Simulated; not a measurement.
**Phonons of LiV2 in the C11b ordering**

The plan: relax LiV2 in the C11b ordering, check its phonons, and, if the lattice is stable, compute its Eliashberg function and ρ(T).

Main program and level: unnamed code; DFT LDA, scalar-relativistic, plane waves, PAW.

The structure was built from a prototype and need not be the compound's stable phase.

## Step 1: The structure

It takes space group I4/mmm (No. 139, tetragonal). Conventional cell: a = 3.192 Å, b = 3.192 Å, c = 9.577 Å, α = 90.00°, β = 90.00°, γ = 90.00°. Nearest to Li lie 8 V at 2.76 Å. V has 4 Li at 2.76 Å and 4 V at 2.76 Å nearest. Farther neighbours are not listed.

## Step 2: Rough relaxation

Large forces or a large pressure at the start call for a first relaxation with loose thresholds.

Input file input.yaml:

```yaml
crystal:
  lattice:
    - [3.1923, 0.0, 0.0]
    - [0.0, 3.1923, 0.0]
    - [1.59615, 1.59615, 4.78844]
  atoms:
    - { symbol: Li, position: [0.0, 0.0, 0.0] }
    - { symbol: V, position: [0.66666667, 0.66666667, 0.66666667] }
    - { symbol: V, position: [0.33333333, 0.33333333, 0.33333333] }
kpoints:
  mp_grid: { grid: [6, 6, 6] }
hamiltonian:
  xc: lda
scf:
  occupations: { method: gaussian, width: 0.1 }
output:
  forces: true
  stress: true
  eigenvalues: true
relax:
  adjacent_minimum: "off"
  f_tol: 0.05
  max_steps: 80
  cell: { stress_tol: 0.5 }
```

On the command line:

```console
$ dft run input.yaml --threads 4 --pin off --max-ram 8192MiB --backend cpu --events-out ev --progress --plain --runs-dir out
```

Numbers of over 12 decimals in the logs are rounded to 6 here.

Log:

```text
The last accepted step is kept in <dir> (removed where the run ends without a failure and the disk answers)
Engine: dft, aarch64-unknown-linux-gnu
Pseudopotentials: kind: paw
Pseudopotential: Li, paw, valence charge 3, recommended cutoff 420 eV (normal), Li.paw
Pseudopotential: V, paw, valence charge 13, recommended cutoff 420 eV (normal), V.paw
Functional definition: SPW92
  exchange = slater_x
  correlation = pw_c
Crystal: 3 atoms, lattice volume = 48.798 Å³
Basis set: ecut = 420 eV, 965 PW (Γ)
Bands: 19, of which v1, the nominal top of the filled ones, is band 15 counted from 1 (14 counted from 0)
Symmetry: 16 space group operations
Space group: I4/mmm (ITA 139), of the structure as read, at distance tolerance 3.7e-5 Å
k-points: 30 of 216
Non-local potential: Li, projectors of the file, l = 0: 3, l = 1: 2, l = 2: 1
Non-local potential: V, projectors of the file, l = 0: 3, l = 1: 2, l = 2: 3, l = 3: 1
PAW form: soft (Blöchl's): semilocal exchange-correlation on the pseudo side does not see the compensation charge
PAW frozen core: V, regenerated for the run's functional, and the local potential with it (the file was generated under x = pbe(κ = 0.804, μ = 0.219515), c = pbe(β = 0.066725))
PAW one-centre angular grid: Li, 110 points (default); XC on 64 Gauss nodes
PAW one-centre angular grid: V, 590 points (default); XC on 64 Gauss nodes
Initial density: superposition of atomic densities (neutral atoms: chi_scale 0, normalization atom), corrected by the library's trained network
Initial wavefunctions: pseudopotential atomic-orbital guess
Functional: x = slater, c = lda
SCF iter   1: F=—  HF=-5919.855545 eV  |F-HF|=—  |Δ(HF+E_count)|=         —  Δρ=8.23e-3  dr2=2.52e-2  ethr=1.77e-3  ⟨swp⟩=3.4  Hψ=2021  notcnv=0
preconditioner: auto → Kerker (q_TF=auto, 2.502 Å⁻¹)  [metal: Δε(μ)=0.012 eV  Ē_g=2.232 eV  σ=0.100 eV  W_gap=0.07  n_scr=10 (ndim 8)  ℏωp=17.6 eV  f_vac=0.000  D(μ)=6.22/eV (n_scr^D=86)]
SCF iter   2: F=—  HF=-5919.847144 eV  |F-HF|=—  |Δ(HF+E_count)|=   8.40e-3  Δρ=4.30e-3  dr2=9.45e-3  ethr=8.69e-5  ⟨swp⟩=2.0  Hψ=840  notcnv=0
SCF iter   3: F=—  HF=-5919.844436 eV  |F-HF|=—  |Δ(HF+E_count)|=   2.71e-3  Δρ=9.68e-4  dr2=6.12e-4  ethr=3.26e-5  ⟨swp⟩=2.0  Hψ=897  notcnv=0
SCF iter   4: F=—  HF=-5919.844342 eV  |F-HF|=—  |Δ(HF+E_count)|=   9.42e-5  Δρ=2.15e-4  dr2=1.72e-5  ethr=2.11e-6  ⟨swp⟩=2.0  Hψ=728  notcnv=0
SCF iter   5: F=—  HF=-5919.844330 eV  |F-HF|=—  |Δ(HF+E_count)|=   1.21e-5  Δρ=5.67e-5  dr2=1.60e-6  ethr=5.93e-8  ⟨swp⟩=2.1  Hψ=692  notcnv=0
SCF iter   6: F=—  HF=-5919.844330 eV  |F-HF|=—  |Δ(HF+E_count)|=   9.20e-8  Δρ=1.65e-5  dr2=1.19e-7  ethr=5.50e-9  ⟨swp⟩=2.1  Hψ=686  notcnv=0
SCF iter   7: F=-5919.844330 eV  HF=-5919.844330 eV  |F-HF|=1.85e-8  |Δ(HF+E_count)|=   2.62e-8  Δρ=5.95e-6  dr2=2.33e-8  ethr=3.45e-10  ⟨swp⟩=4.1  Hψ=2055  notcnv=0
SCF 1 converged in 7 iterations: F = -5919.844330 eV  dr2 = 2.33e-8
  greatest PAW one-centre occupation: 1.000 electrons in one spin orbital (limit 2), on the Li atom at site 0 (counted from 0), in its partial waves of l = 0
relax step   1: F+E_penalty+E_count = -5919.84432954 eV  Δ(F+E_penalty+E_count) = +0.000e0 eV  max|allowed force component| = 1.786e0 eV/Å  Δτ_max = 0.0000 Å  P = -20.606 GPa  Ω = 48.798 Å³  (7 SCF iters, dr2 threshold 1.00e-7 eV, accepted)
Crystal: 3 atoms, lattice volume = 42.859 Å³
Basis set: ecut = 420 eV, 835 PW (Γ)
Initial density: handed on by an earlier stage of this run
Initial wavefunctions: those handed on with the density
iter 1 solved again at ethr=1.89e-3 eV; its pass at ethr=3.10e-3 eV (dr2=5.47e-1 eV) is discarded
SCF iter   1: F=—  HF=-5920.954683 eV  |F-HF|=—  |Δ(HF+E_count)|=         —  Δρ=2.32e-2  dr2=5.47e-1  ethr=1.89e-3  ⟨swp⟩=1.0  Hψ=3193  notcnv=0
preconditioner: auto → Kerker (q_TF=auto, 2.556 Å⁻¹)  [metal: Δε(μ)=0.083 eV  Ē_g=2.796 eV  σ=0.100 eV  W_gap=0.39  n_scr=10 (ndim 8)  ℏωp=18.8 eV  f_vac=0.000  D(μ)=3.58/eV (n_scr^D=32)]
SCF iter   2: F=—  HF=-5920.874183 eV  |F-HF|=—  |Δ(HF+E_count)|=   8.05e-2  Δρ=1.21e-2  dr2=2.06e-1  ethr=1.89e-3  ⟨swp⟩=2.0  Hψ=694  notcnv=0
SCF iter   3: F=—  HF=-5920.826316 eV  |F-HF|=—  |Δ(HF+E_count)|=   4.79e-2  Δρ=1.88e-3  dr2=3.89e-3  ethr=7.11e-4  ⟨swp⟩=2.0  Hψ=870  notcnv=0
SCF iter   4: F=—  HF=-5920.825520 eV  |F-HF|=—  |Δ(HF+E_count)|=   7.95e-4  Δρ=9.12e-4  dr2=3.06e-4  ethr=1.34e-5  ⟨swp⟩=1.5  Hψ=763  notcnv=0
SCF iter   5: F=—  HF=-5920.825452 eV  |F-HF|=—  |Δ(HF+E_count)|=   6.83e-5  Δρ=3.22e-4  dr2=5.77e-5  ethr=1.06e-6  ⟨swp⟩=2.3  Hψ=808  notcnv=0
SCF iter   6: F=—  HF=-5920.825450 eV  |F-HF|=—  |Δ(HF+E_count)|=   2.17e-6  Δρ=8.52e-5  dr2=3.47e-6  ethr=1.99e-7  ⟨swp⟩=2.1  Hψ=733  notcnv=0
SCF iter   7: F=-5920.825449 eV  HF=-5920.825449 eV  |F-HF|=1.09e-7  |Δ(HF+E_count)|=   9.90e-7  Δρ=1.98e-5  dr2=1.80e-7  ethr=1.03e-9  ⟨swp⟩=2.5  Hψ=2141  notcnv=0
the search or the solves at the SCF's close seem to have found levels that the self-consistency loop had missed (the run counts 1). By its estimate they hold under 1e-12 electrons; where the run keeps them, the occupations were computed again with them
SCF 2 converged in 7 iterations: F = -5920.825449 eV  dr2 = 1.80e-7
relax step   2: F+E_penalty+E_count = -5920.82544885 eV  Δ(F+E_penalty+E_count) = -9.811e-1 eV  max|allowed force component| = 1.267e0 eV/Å  Δτ_max = 0.1147 Å  P = -10.810 GPa  Ω = 42.859 Å³  energy of the carried Pulay correction = +1.685e-3 eV  (7 SCF iters, dr2 threshold 3.00e-7 eV, accepted)
Crystal: 3 atoms, lattice volume = 38.363 Å³
Basis set: ecut = 420 eV, 747 PW (Γ)
SCF iter   1: F=—  HF=-5921.147738 eV  |F-HF|=—  |Δ(HF+E_count)|=         —  Δρ=4.00e-2  dr2=1.12e0  ethr=3.10e-3  ⟨swp⟩=5.8  Hψ=2523  notcnv=0
preconditioner: auto → Kerker (q_TF=auto, 2.604 Å⁻¹)  [metal: Δε(μ)=0.073 eV  Ē_g=3.468 eV  σ=0.100 eV  W_gap=0.38  n_scr=10 (ndim 8)  ℏωp=19.9 eV  f_vac=0.000  D(μ)=2.30/eV (n_scr^D=24)]
SCF iter   2: F=—  HF=-5920.987634 eV  |F-HF|=—  |Δ(HF+E_count)|=   1.60e-1  Δρ=1.96e-2  dr2=4.04e-1  ethr=3.10e-3  ⟨swp⟩=2.0  Hψ=931  notcnv=0  defer=6
SCF iter   3: F=—  HF=-5920.895666 eV  |F-HF|=—  |Δ(HF+E_count)|=   9.20e-2  Δρ=3.83e-3  dr2=1.54e-2  ethr=1.39e-3  ⟨swp⟩=2.1  Hψ=849  notcnv=0  defer=6
SCF iter   4: F=—  HF=-5920.893013 eV  |F-HF|=—  |Δ(HF+E_count)|=   2.65e-3  Δρ=1.91e-3  dr2=1.14e-3  ethr=5.29e-5  ⟨swp⟩=1.7  Hψ=755  notcnv=0  defer=6
SCF iter   5: F=—  HF=-5920.892805 eV  |F-HF|=—  |Δ(HF+E_count)|=   2.09e-4  Δρ=5.28e-4  dr2=2.20e-4  ethr=3.92e-6  ⟨swp⟩=2.0  Hψ=729  notcnv=0  defer=6
SCF iter   6: F=—  HF=-5920.892755 eV  |F-HF|=—  |Δ(HF+E_count)|=   4.98e-5  Δρ=1.49e-4  dr2=9.44e-6  ethr=7.59e-7  ⟨swp⟩=2.0  Hψ=678  notcnv=0  defer=6
SCF iter   7: F=—  HF=-5920.892753 eV  |F-HF|=—  |Δ(HF+E_count)|=   1.91e-6  Δρ=3.77e-5  dr2=8.11e-7  ethr=3.25e-8  ⟨swp⟩=2.0  Hψ=704  notcnv=0  defer=6
SCF iter   8: F=-5920.892753 eV  HF=-5920.892753 eV  |F-HF|=1.95e-8  |Δ(HF+E_count)|=   1.43e-7  Δρ=1.13e-5  dr2=4.79e-8  ethr=1.03e-9  ⟨swp⟩=5.7  Hψ=2179  notcnv=0
SCF 3 converged in 8 iterations: F = -5920.892753 eV  dr2 = 4.79e-8
relax step   3: F+E_penalty+E_count = -5920.89275267 eV  Δ(F+E_penalty+E_count) = -6.730e-2 eV  max|allowed force component| = 1.004e0 eV/Å  Δτ_max = 0.1951 Å  P = +8.873 GPa  Ω = 38.363 Å³  energy of the carried Pulay correction = +3.114e-3 eV  (8 SCF iters, dr2 threshold 3.00e-7 eV, accepted)
[...]
relax step   4: F+E_penalty+E_count = -5921.04922578 eV  Δ(F+E_penalty+E_count) = -1.565e-1 eV  max|allowed force component| = 2.657e-1 eV/Å  Δτ_max = 0.0923 Å  P = -0.257 GPa  Ω = 40.120 Å³  energy of the carried Pulay correction = +2.538e-3 eV  (7 SCF iters, dr2 threshold 3.00e-7 eV, accepted)
[...]
relax step   5: F+E_penalty+E_count = -5921.05347036 eV  Δ(F+E_penalty+E_count) = -4.245e-3 eV  max|allowed force component| = 1.560e-1 eV/Å  Δτ_max = 0.0293 Å  P = -0.946 GPa  Ω = 39.879 Å³  energy of the carried Pulay correction = +2.616e-3 eV  (6 SCF iters, dr2 threshold 3.00e-7 eV, accepted)
[...]
relax step   6: F+E_penalty+E_count = -5921.05568106 eV  Δ(F+E_penalty+E_count) = -2.211e-3 eV  max|allowed force component| = 2.539e-2 eV/Å  Δτ_max = 0.0081 Å  P = -0.084 GPa  Ω = 39.682 Å³  energy of the carried Pulay correction = +2.680e-3 eV  (6 SCF iters, dr2 threshold 3.00e-7 eV, accepted)
Initial wavefunctions: pseudopotential atomic-orbital guess (no wavefunctions were taken with the density)
iter 1 solved again at ethr=2.76e-8 eV; its pass at ethr=3.10e-3 eV (dr2=7.99e-6 eV) is discarded
SCF iter   1: F=—  HF=-5921.054817 eV  |F-HF|=—  |Δ(HF+E_count)|=         —  Δρ=1.09e-4  dr2=6.86e-7  ethr=2.76e-8  ⟨swp⟩=3.0  Hψ=3623  notcnv=0
preconditioner: auto → Kerker (q_TF=auto, 2.589 Å⁻¹)  [metal: Δε(μ)=0.027 eV  Ē_g=3.130 eV  σ=0.100 eV  W_gap=0.15  n_scr=10 (ndim 8)  ℏωp=19.6 eV  f_vac=0.000  D(μ)=2.98/eV (n_scr^D=32)]
SCF iter   2: F=—  HF=-5921.054807 eV  |F-HF|=—  |Δ(HF+E_count)|=   9.57e-6  Δρ=6.05e-5  dr2=2.92e-7  ethr=2.36e-9  ⟨swp⟩=1.0  Hψ=570  notcnv=0
SCF iter   3: F=—  HF=-5921.054807 eV  |F-HF|=—  |Δ(HF+E_count)|=   1.34e-8  Δρ=4.55e-6  dr2=6.31e-9  ethr=1.01e-9  ⟨swp⟩=1.9  Hψ=863  notcnv=0
iter 4 did not close the SCF: its close was put off for the readings that it lacked (scf_convergence_deferred on its scf_iter line)
SCF iter   4: F=-5921.054807 eV  HF=-5921.054807 eV  |F-HF|=1.87e-10  |Δ(HF+E_count)|=  1.07e-10  Δρ=1.69e-6  dr2=1.15e-9  ethr=2.18e-11  ⟨swp⟩=2.5  Hψ=899  notcnv=0
iter 5 did not close the SCF: its close was put off for the readings that it lacked (scf_convergence_deferred on its scf_iter line)
SCF iter   5: F=-5921.054807 eV  HF=-5921.054807 eV  |F-HF|=8.19e-11  |Δ(HF+E_count)|=  1.00e-11  Δρ=5.91e-7  dr2=1.46e-10  ethr=3.97e-12  ⟨swp⟩=2.0  Hψ=940  notcnv=0
SCF iter   6: F=-5921.054807 eV  HF=-5921.054807 eV  |F-HF|=8.19e-12  |Δ(HF+E_count)|=  4.64e-11  Δρ=1.72e-7  dr2=1.34e-11  ethr=1.00e-12  ⟨swp⟩=1.3  Hψ=1637  notcnv=0
SCF 7 converged in 6 iterations: F = -5921.054807 eV  dr2 = 1.34e-11
relax step   7: F+E_penalty+E_count = -5921.05480734 eV  Δ(F+E_penalty+E_count) = +8.737e-4 eV  max|allowed force component| = 2.553e-2 eV/Å  Δτ_max = 0.0000 Å  P = -0.126 GPa  Ω = 39.682 Å³  stress off target by 3.89e-1 GPa  SCF on the basis re-selected at this cell (its energy is not comparable with the rows above)  (6 SCF iters)
basis re-selected at this cell: Δ(F+E_penalty+E_count) = +8.737e-4 eV, ΔP = -0.042 GPa vs the last step (what re-selecting the basis moved, of the pressure what is left beyond the Pulay correction that the steps carried, after the strain that the cell walked since its last selection, with what the two solves' SCF thresholds leave and, on support functions, any second-order correction that the steps lacked; it is no m [...]
SCF converged after 6 iterations
Free energy (F): -5921.054807 eV
Harris-Foulkes:  -5921.054807 eV  (|F-HF|=8.19e-12)
Internal energy: -5921.039916 eV  (E = F + TS)
E sigma→0 (E₀):  -5921.047362 eV
Entropy (-TS):   -0.014891 eV (-4.964 meV/atom)
Fermi energy:    11.736977 eV
--- Per-component energies (eV) ---
  E_band       = -460.852726
  E_kinetic    = 697.367208
  E_local      = -2653.145156  (includes V_loc(G=0)·N_el)
  E_nonlocal   = -110.135164
  E_hartree    = 1180.248063
  E_xc         = -268.900116
  E_vxc        = -343.105202  (∫ρ·V_xc dr)
  E_paw        = -2144.073422  (= ΣΔE_a)
  E_vpaw       = -412.330843  (= ΣTr[D̂ρ^β])
  E_aug_tail   = 0.000498  (compensation charges beyond the density's cutoff)
  E_ewald      = -2623.094127
  E_core_change = 0.692300  (= ΣΔE_core)
  E_smearing   = -0.014891  (= −TS)
  E_closure    = 0.000000  (closes the sum)
  Σ components = -5921.054807   (vs F -5921.054807, Δ=0.00e0)
--- Forces (eV/Å), atoms counted from 1 ---
  atom   1  Li     0.00000000     0.00000000     0.00000000
  atom   2  V      0.00000000    -0.00000000     0.02553420
  atom   3  V     -0.00000000     0.00000000    -0.02553420
  max |Σ_I F_I| component: 6.94e-18 eV/Å
--- Stress (GPa, compression-positive) ---
        0.005700      -0.000000      -0.000000
       -0.000000       0.005700      -0.000000
       -0.000000      -0.000000      -0.389321
  P = ⅓ Tr σ = -0.1260 GPa (-1.260 kbar)
--- Band table (eV; the first three rows and the last of 30) ---
  k-point 0: bands = [... 11 lower, 9.4514, 11.2582, 11.9205, 12.7303, 12.7303, 13.1720, 13.1720, 13.4917]
  k-point 1: bands = [... 11 lower, 9.3546, 11.0694, 11.9249, 12.6422, 12.6422, 13.3300, 13.3300, 13.5495]
  k-point 2: bands = [... 11 lower, 8.9877, 10.6989, 11.9339, 12.5360, 12.5360, 13.5873, 13.5873, 13.6644]
  k-point 29: bands = [... 11 lower, 10.7443, 10.9186, 11.4646, 11.8357, 12.8124, 13.9076, 13.9245, 14.4825]
--- Relaxed structure (6 steps of the walk, 6 accepted, 1 SCFs on fresh bases) ---
  F+E_penalty+E_count = -5921.05480734 eV   max|allowed force component| = 2.553e-2 eV/Å   (the final SCF, on the basis selected at the relaxed cell)
  cell:  # Å, volume = 39.6819 Å³
    - [2.998863, 0, 0]
    - [0, 2.998863, 0]
    - [1.499432, 1.499432, 4.412439]
  atoms:
    - { symbol: Li, position: [0, 0, 0] }
    - { symbol: V, position: [0.687164, 0.687164, 0.625672] }
    - { symbol: V, position: [0.312836, 0.312836, 0.374328] }
```

Wall time 3.5 s (4 threads of Arm Neoverse V2, shared host); peak memory 0.33 GiB.

This run has no spin polarisation, although V can carry a moment.

Relaxation path:

| step | energy less that of the first step (eV) | largest force component (eV/Å) | pressure (GPa) | volume (Å³) |
| --- | --- | --- | --- | --- |
| 1 | 0.0000 | 1.7865 | -20.61 | 48.80 |
| 2 | -0.9811 | 1.2674 | -10.81 | 42.86 |
| 3 | -1.0484 | 1.0042 | 8.87 | 38.36 |
| 4 | -1.2049 | 0.2657 | -0.26 | 40.12 |
| 5 | -1.2091 | 0.1560 | -0.95 | 39.88 |
| 6 | -1.2114 | 0.0254 | -0.08 | 39.68 |
| 7* | -1.2105 | 0.0255 | -0.13 | 39.68 |

Relaxation steps marked * repeat the geometry before them on a plane-wave basis chosen anew for their cell, so energy and pressure can jump there.

The run keeps the 16 symmetry operations that it works with, so distortions that break them were not tested.

| conventional cell, symmetrised | before | after | change |
| --- | --- | --- | --- |
| a (Å) | 3.192 | 2.999 | -6.1 % |
| b (Å) | 3.192 | 2.999 | -6.1 % |
| c (Å) | 9.577 | 8.825 | -7.9 % |
| volume (Å³/atom) | 16.27 | 13.23 | -18.7 % |

The atoms that moved most (Å, as changes of fractional coordinates times the final cell):

| atom | dx | dy | dz | length |
| --- | --- | --- | --- | --- |
| V3 | 0.000 | 0.000 | 0.181 | 0.181 |
| V2 | 0.000 | 0.000 | -0.181 | 0.181 |

The relaxed structure:

```xyz
3
Lattice="2.9989 0.0000 0.0000 0.0000 2.9989 0.0000 1.4994 1.4994 4.4124" Properties=species:S:1:pos:R:3 pbc="T T T"
Li    0.0000    0.0000    0.0000
V     2.9989    2.9989    2.7607
V     1.4994    1.4994    1.6517
```

Numbers from this step:

- pressure: -0.1260 GPa
- volume per atom: 13.23 Å³
- metallic on mesh: yes
- gap on the k-mesh: 0 eV

The largest force is now 0.026 eV/Å and the largest stress component 0.39 GPa.

[end of part 1 of 3]

[Logs are printed without paths, hosts, clocks, repeated set-up lines and the standing remarks that a program may print on its own settings, such as how far it seeks lower states.]

[Hosts, paths, dates, database ids (printed as entryN), source tags and the programs' standing remarks are cut or masked in the printed files.]
